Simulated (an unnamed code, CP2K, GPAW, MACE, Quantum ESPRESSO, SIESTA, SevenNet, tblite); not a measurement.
# Coherent Mg-rich inclusion in Li2O (96 atoms): other programs against plane waves

Aim: forces, pressure of coherent Mg-rich inclusion in Li2O (96 atoms) at one geometry, from other programs and methods, against plane-wave PBE.

Results are calculated, not measured.

**1. The cell**

The cell holds 96 atoms (32 O, 56 Li and 8 Mg), with edges of 9.22, 9.22 and 9.22 Å. Recipe: antifluorite-type Li2O (a = 4.61 Å), 2 x 2 x 2 conventional cells, Li replaced by Mg within 3.22 Å of the centre; not relaxed, displaced by a Gaussian of 0.02 Å. Then every atom was moved at random, 0.03 Å r.m.s. a Cartesian component. The density is 2.32 g/cm³.

**2. The reference input**

Quantum ESPRESSO 7.5: Kohn-Sham DFT, PBE, SSSP efficiency 1.3.0 pseudopotentials, plane waves. Its input, pw.in:

```
&control
  calculation = 'scf'
  pseudo_dir = './pseudo'
  outdir = './tmp'
  disk_io = 'none'
  tprnfor = .true.
  tstress = .true.
/
&system
  ibrav = 0
  nat = 96
  ntyp = 3
  ecutwfc = 60
  ecutrho = 480
  nosym = .true.
  occupations = 'smearing'
  smearing = 'fd'
  degauss = 0.003675
/
&electrons
  conv_thr = 4.8e-07
  electron_maxstep = 100
  mixing_beta = 0.2
  mixing_mode = 'local-TF'
  diagonalization = 'david'
/
ATOMIC_SPECIES
O 15.999 O.upf
Li 6.940 Li.upf
Mg 24.305 Mg.upf
CELL_PARAMETERS angstrom
9.22000 0.00000 0.00000
0.00000 9.22000 0.00000
0.00000 0.00000 9.22000
ATOMIC_POSITIONS crystal
O 0.99982 0.00455 0.00121
Li 0.11906 0.12840 0.12336
Mg 0.38053 0.37248 0.37750
O 0.00307 0.24950 0.25231
[... 90 atom lines left out ...]
Li 0.87323 0.87955 0.62011
Li 0.62118 0.62680 0.87906
K_POINTS gamma
```

```console
$ OMP_NUM_THREADS=1 mpirun -np 4 pw.x -in pw.in > output.txt
```

It took 1.9 min on 4 MPI ranks of Arm Neoverse V1, shared host; peak memory 2.2 GiB.

It converged with an r.m.s. force component of 0.74 eV/Å and a pressure of 13 GPa.

**3. What was run beside it**

- CP2K 2026.2: Gaussian basis with GTH pseudopotentials and a plane-wave density; labels give functional, basis (MOLOPT sets; SR short-range, UZH the newer set with its own potentials), grid cutoff/relative cutoff and solver (OT: orbital transformation; TRS4, TC2, SIGN: linear-scaling purification with its sparsity filter), or its built-in tight binding.
- GPAW 26.7.0: PAW with atomic orbitals (LCAO), plane waves or a real-space grid of spacing h.
- MACE: machine-learned potential, published weights.
- Quantum ESPRESSO 7.5: plane waves; labels (QE) give functional, pseudopotential set and cutoffs of waves/density.
- SIESTA 5.4.2: numerical atomic orbitals, whose automatically made sets are far from complete, with PseudoDojo norm-conserving potentials that we converted to its format (checked against plane waves on the same files for H, C, O, Si, Ge and Ca alone); labels give functional, basis size, energy shift and mesh cutoff.
- SevenNet: machine-learned potential, published weights.
- tblite 0.8.0: extended tight binding, driven from Python.

All use the same cell and atoms, and the electronic-structure runs the same k-mesh.

**4. Side by side**

Differences are against the reference: forces as r.m.s. over components, share as that over the reference's r.m.s. force, slope as the fitted ratio of a run's forces to the reference's.

```
                                                          run  Δ force, r.m.s. (meV/Å)  share (%)  slope  Δ pressure (GPa)  cores  CPU time  memory (GiB)
                                                    reference                        -          -      -                 -      4   7.6 min           2.2
                               CP2K GFN1-xTB, diagonalisation                     1828        245  1.229              -151      -         -             -
              CP2K PBE, DZVP-UZH, 1200/60 Ry, diagonalisation                      142       19.0  1.083              3.39      -         -             -
CP2K PBE, SZV-MOLOPT-SR, 1200/60 Ry, diagonalisation (coarse)                      414       55.6  1.398              26.3      -         -             -
                                 GPAW PBE, LCAO dzp, h 0.18 Å                     98.6       13.2  1.035                 -      -         -             -
                        GPAW PBE, LCAO dzp, h 0.22 Å (coarse)                      127       17.0  1.012                 -      -         -             -
                    GPAW PBE, LCAO sz(dzp), h 0.18 Å (coarse)                      345       46.3  0.935                 -      -         -             -
                   GPAW PBE, LCAO szp(dzp), h 0.18 Å (coarse)                      318       42.8  0.970                 -      -         -             -
                                  MACE MP-0b2 small potential                      317       42.6  1.013             -1.01      -         -             -
                                  QE PBE, gbrv-1.5, 40/200 Ry                     8.20       1.10  0.992             0.227      2     5 min          0.85
            QE PBE, sssp-1.3.0-efficiency, 30/240 Ry (coarse)                     13.7       1.84  1.008             -28.6      2   2.7 min          0.82
          SIESTA PBE, DZ, shift 0.01 Ry, mesh 500 Ry (coarse)                      230       30.9  1.201            -0.372      -         -             -
                  SIESTA PBE, DZP, shift 0.01 Ry, mesh 500 Ry                     60.3       8.09  1.074            -0.176      -         -             -
                  SIESTA PBE, DZP, shift 0.01 Ry, mesh 700 Ry                     58.9       7.92  1.072            -0.182      -         -             -
         SIESTA PBE, SZP, shift 0.01 Ry, mesh 500 Ry (coarse)                      132       17.7  1.158            -0.817      -         -             -
                                         SevenNet 0 potential                      314       42.2  1.192              3.05      -         -             -
                                      SevenNet l3i5 potential                      252       33.8  1.010              2.00      -         -             -
                                              tblite GFN1-xTB                      354       47.5  1.214              31.5      -         -             -
```

Rows marked coarse were listed beforehand as settings not expected to be converged; some can still land near the reference.

CPU time is summed over cores on shared hosts, so it is rough.

**5. Findings**

Forces lie from 1.1 % (QE PBE, gbrv-1.5, 40/200 Ry) to 245 % (CP2K GFN1-xTB, diagonalisation) of the reference's r.m.s. force of 0.74 eV/Å away from it. Other PBE runs on plane waves or a grid: QE PBE, gbrv-1.5, 40/200 Ry 1.1 % of the r.m.s. force; the reference has errors of its own, so differences under a few per cent don't tell which side is nearer the exact PBE result. The PBE runs in local orbitals, coarse settings apart, differ by 7.9 % (SIESTA PBE, DZP, shift 0.01 Ry, mesh 700 Ry) to 19 % (CP2K PBE, DZVP-UZH, 1200/60 Ry, diagonalisation); basis, grid and potentials can all enter. Tight binding differs by 47 % (tblite GFN1-xTB) to 245 % (CP2K GFN1-xTB, diagonalisation); it is another model, with fitted parameters of its own, and the xTB methods hold dispersion.

Machine-learned potentials differ by 34 % (SevenNet l3i5 potential) to 43 % (MACE MP-0b2 small potential); they were trained on other programs' data. Runs with settings chosen to be coarse differ by 1.8 % (QE PBE, sssp-1.3.0-efficiency, 30/240 Ry) to 56 % (CP2K PBE, SZV-MOLOPT-SR, 1200/60 Ry, diagonalisation), their programs' other errors included. CP2K PBE, SZV-MOLOPT-SR, 1200/60 Ry, diagonalisation stiffens the forces by a factor of 1.40 while following their directions (correlation 0.963); the difference isn't even, but is largest on one element. From GPAW PBE, LCAO dzp, h 0.22 Å to the finer GPAW PBE, LCAO dzp, h 0.18 Å the share falls from 17 to 13 %. From SIESTA PBE, DZP, shift 0.01 Ry, mesh 500 Ry to the finer SIESTA PBE, DZP, shift 0.01 Ry, mesh 700 Ry the share goes from 8.09 to 7.92 %, so the grid isn't what parts these runs from the reference. Pressures at PBE, coarse settings apart, lie -0.18 to +3.39 GPa from the reference's. A pressure off by over 25 GPa (CP2K GFN1-xTB, diagonalisation, CP2K PBE, SZV-MOLOPT-SR, 1200/60 Ry, diagonalisation, QE PBE, sssp-1.3.0-efficiency, 30/240 Ry and 1 more) is no usable stress for this cell.

Caveats: Periodic xTB results under one method name differ between programs and library versions. The potentials hold different valence shells: 376 electrons in the reference, 440 in CP2K with SZV-MOLOPT-SR, 328 in GPAW, 440 in Quantum ESPRESSO with GBRV and 440 in SIESTA; this bears on differences. The reference's pressure holds the uncorrected Pulay stress of its 60 Ry basis, so small pressure differences may be the reference's own error. Machine-learned potentials mimic data converged in k, so the reference's own k-point error enters their differences. The electronic-structure runs sample only Γ, in a cell whose shortest periodic width is 9 Å. The reference's pressure of 13 GPa reflects the volume that the recipe set, positions that aren't this level's minimum and the coarse k-sampling. Where levels are smeared, the DFT runs use Fermi–Dirac occupations at 580 K (0.05 eV), and energies are free energies. The atoms were displaced at random, and shares hang on the size of the forces that this gives. The reference's cutoffs and mesh weren't converged further here.

[Logs are printed without paths, hosts, clocks, repeated set-up lines and the standing remarks that a program may print on its own settings, such as how far it seeks lower states.]

[Hosts, paths, dates, database ids (printed as entryN), source tags and the programs' standing remarks are cut or masked in the printed files.]

[Cells were taken only where this reference lay near another plane-wave run.]
